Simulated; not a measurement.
# AlH3 (model cell, started as ReO3 type): a soft mode frozen in, part 2 of 2

Aim: this structure of AlH3 (model cell, started as ReO3 type) is to be tested for unstable modes, and one is followed downhill.

DFT PBEsol, scalar-relativistic, plane waves, PAW.

So far. Step 5 (Energy along the mode, all amplitudes (two of the runs …): The lowest of the steps tried is at 0.32 Å, 5.05 meV/atom below the parent; the bottom of the well need not coincide with a step. Step 7 (The new phase in its own primitive cell): The largest force component left is 0.053 meV/Å and the pressure is -0.001 GPa, within the tolerances set. The cell now holds 9.27 Å³/atom. The relaxed cell has a = 4.654, c = 6.846 Å (conventional setting).

The structure was built from a prototype and need not be the compound's stable phase.

## Step 8: Modes of the new phase, k-mesh 8×8×8

A relaxed structure may still be a saddle point, so its zone-centre modes are computed. The response to a homogeneous field gives the Born charges and the dielectric tensor, and its change with displacement the Raman tensors.

Input file input.yaml:

```yaml
crystal:
  lattice:
    - [-2.3269265238, 2.3269265238, 3.4230063558]
    - [2.3269265238, -2.3269265238, 3.4230063558]
    - [2.3269265238, 2.3269265238, -3.4230063558]
  atoms:
    - { symbol: Al, position: [0.0, 0.0, 0.0] }
    - { symbol: Al, position: [0.5, 0.5, 0.0] }
    - { symbol: H, position: [0.25, 0.25, 0.0] }
    - { symbol: H, position: [0.75, 0.75, 0.0] }
    - { symbol: H, position: [0.1774392978, 0.3225607022, 0.5] }
    - { symbol: H, position: [0.8225607022, 0.6774392978, 0.5] }
    - { symbol: H, position: [0.6774392978, 0.1774392978, 0.8548785956] }
    - { symbol: H, position: [0.3225607022, 0.8225607022, 0.1451214044] }
kpoints:
  mp_grid: { grid: [8, 8, 8] }
hamiltonian:
  xc: pbesol
scf:
  occupations: { method: fixed }
output:
  eigenvalues: true
phonons:
  method: dfpt
  dielectric: true
  rigid_motions: translations
  raman: true
```

Launch:

```console
$ dft run input.yaml --threads 4 --pin off --max-ram 7168MiB --backend cpu --events-out ev --progress --plain --runs-dir out
```

It took 62 s on 4 threads of Arm Neoverse V2, shared host; peak memory 1.1 GiB; 4 min of CPU time.

Numbers from this step:

```yaml
gap_on_the_k_mesh: 0.7010 eV
sum_rule_residual_before_enforcement: 1.99e-5 eV/Å²
miss_of_the_charge_sum_rule: 0.001299 e
estimated_error_of_the_dielectric_tensor: 0.01266
estimated_error_of_the_born_charges: 0.01386 e
point_group: 4/mmm
highest_optical_mode_at_the_zone_centre_no_lo_to_term: 2078 cm⁻¹
lowest_optical_zone_centre_mode: -291.9 cm⁻¹
mean_high_frequency_dielectric_constant: 4.329
largest_born_charge_third_of_the_trace: 2.723 e
top_of_the_zone_centre_spectrum_with_the_field: 2078 cm⁻¹
```

Without the LO-TO term. Patterns of degenerate modes are one choice out of their space. The modes at Γ (shares of kinetic energy by element, %) (negative means imaginary):

```
mode  frequency (cm⁻¹)  symmetry  Al %  H %
   1            -291.9        Eg     0  100
   2            -291.9        Eg     0  100
   3               0.0  acoustic    90   10
   4               0.0  acoustic    90   10
   5               0.0  acoustic    90   10
   6             324.5        Eu    87   13
   7             324.5        Eu    87   13
   8             423.9       A1u   100    0
   9             510.1       A2u     8   92
  10             557.1        Eu     7   93
  11             557.1        Eu     7   93
  12             591.7       B1u     0  100
  13             674.0       A1g     0  100
  14             782.8        Eu    14   86
  15             782.8        Eu    14   86
  16             829.1        Eg     0  100
  17             829.1        Eg     0  100
  18             982.1       B2g     0  100
  19            1565.8       B1g     0  100
  20            1596.2       A2g     0  100
  21            1787.4        Eu     2   98
  22            1787.4        Eu     2   98
  23            1842.0       A2u     2   98
  24            2078.0       A2g     0  100
```

Displacements in mode 1 (-291.9 cm⁻¹), the largest set to 1:
```
Al1  0.00  0.00  0.00
Al2  0.00  0.00  0.00
H3  -0.13  1.00  0.00
H4   0.13 -1.00  0.00
H5   0.00  0.00 -0.59
H6   0.00  0.00  0.59
H7   0.00  0.00  0.76
H8   0.00  0.00 -0.76
```

Displacements in mode 24 (2078.0 cm⁻¹), the largest set to 1:
```
Al1  0.00  0.00  0.00
Al2  0.00  0.00  0.00
H3   0.00  0.00  1.00
H4   0.00  0.00 -1.00
H5   0.60  0.60  0.00
H6  -0.60 -0.60  0.00
H7   0.60 -0.60  0.00
H8  -0.60  0.60  0.00
```

Optical modes at the zone centre, without and with the macroscopic field of the longitudinal modes; each column is sorted by frequency, so a row need not hold one and the same mode. Modes with and without the field, by row:

```
rank among optical modes  no field (cm⁻¹)  q along (1, 0, 0) (cm⁻¹)  q along (0, 0, 1) (cm⁻¹)
                       1           -291.9                    -291.9                    -291.9
                       2           -291.9                    -291.9                    -291.9
                       3            324.5                     324.5                     324.5
                       4            324.5                     353.2                     324.5
                       5            423.9                     423.9                     423.9
                       6            510.1                     510.1                     557.1
                       7            557.1                     557.1                     557.1
                       8            557.1                     591.7                     591.7
                       9            591.7                     645.6                       674
                      10              674                       674                     779.9
                      11            782.8                     782.8                     782.8
                      12            782.8                     829.1                     782.8
                      13            829.1                     829.1                     829.1
                      14            829.1                     905.9                     829.1
                      15            982.1                     982.1                     982.1
                      16             1566                      1566                      1566
                      17             1596                      1596                      1596
                      18             1787                      1787                      1787
                      19             1787                      1842                      1787
                      20             1842                      1956                      2041
                      21             2078                      2078                      2078
```

Born charge (rows field, columns displacement) (e), principal values of the symmetric part by kind of site:

```
atom  atoms with these values    low  middle   high   mean
 Al1                        2   2.68    2.68   2.81   2.72
  H3                        2  -1.62   -0.57  -0.57  -0.92
  H5                        4  -1.49   -0.63  -0.59  -0.90
```

In full for Al1:

```
 2.68 -0.39  0.00
 0.39  2.68  0.00
 0.00  0.00  2.81
```

High-frequency dielectric tensor:

```
4.37 0.00 0.00
0.00 4.37 0.00
0.00 0.00 4.25
```

Transverse modes; imaginary modes are left out. Lines of the infrared spectrum (strongest = 100):

```
position (cm⁻¹)  label  relative intensity
            324     Eu                 9.1
            424    A1u                 0.0
            510    A2u                  38
            557     Eu                  36
            592    B1u                 0.0
            674    A1g                 0.0
            783     Eu                  29
            829     Eg                 0.0
            982    B2g                 0.0
           1566    B1g                 0.0
           1596    A2g                 0.0
           1787     Eu                 100
           1842    A2u                  60
           2078    A2g                 0.0
```

Activity x (w_L - w)^4 (n + 1)/w, 532 nm, 300 K; imaginary modes are left out; the tensors are static ones, while 532 nm light lies above the computed direct gap, where resonance would change the heights; modes without the macroscopic field alone. Raman lines, with heights relative to the strongest:

```
position (cm⁻¹)  label  relative intensity
            324     Eu                 0.0
            424    A1u                 0.0
            510    A2u                 0.0
            557     Eu                 0.0
            592    B1u                 0.0
            674    A1g                 100
            783     Eu                 0.0
            829     Eg                 0.1
            982    B2g                 0.2
           1566    B1g                 6.5
           1596    A2g                 0.0
           1787     Eu                 0.0
           1842    A2u                 0.0
           2078    A2g                 0.0
```

Before it was imposed, the acoustic sum rule was missed by 2.0e-5 eV/Å² and the charge sum rule by 0.0013 e. Small misses are needed for a sound result but don't prove that mesh and cutoff are converged. The lowest optical mode is imaginary, 291.9i cm⁻¹, so the energy falls along it.

## Step 9: Outcome

```yaml
unstable_mode_of_the_parent: q = (-0.5, -0.5, -0.5), 315i cm⁻¹
depth_at_the_lowest_point_sampled: 5.05 meV/atom
largest_atomic_shift_at_that_point: 0.32 Å
space_group_reached_within_0p01_a: I4/mcm
energy_gained_over_the_parent_first_relaxation_on_the_mesh_of_the_frozen_mode: 12.1 meV/atom
volume_per_atom_phase_reached: 9.27 Å³
gap_on_the_k_mesh_phase_reached: 0.701 eV
lowest_optical_zone_centre_mode_phase_reached: -292 cm⁻¹
highest_optical_mode_at_the_zone_centre_no_lo_to_term_phase_reached: 2078 cm⁻¹
```

**Reading.** Along this mode the structure falls into I4/mcm, 12.1 meV/atom below the parent. At the parent's cell the well is 5.053 meV/atom deep on the steps tried, with its lowest point at a shift of 0.32 Å. Relaxing atoms and cell changes the gain by +7.09 meV/atom against the lowest step (energies at zero smearing). The new phase still has an imaginary mode at the zone centre of its cell, so it is a saddle point on the way to a lower structure. Of the 4 patterns followed to their end from this parent, this one ends 28.1 meV/atom above the lowest, R-3c. Each path keeps the symmetry of its pattern, so a lower phase may lie along a pattern not tried. The starting cell was built on a prototype and not taken from a measurement, so the phase need not exist.

[Logs are printed without paths, hosts, clocks, repeated set-up lines and the standing remarks that a program may print on its own settings, such as how far it seeks lower states.]

[Hosts, paths, dates, database ids (printed as entryN), source tags and the programs' standing remarks are cut or masked in the printed files.]
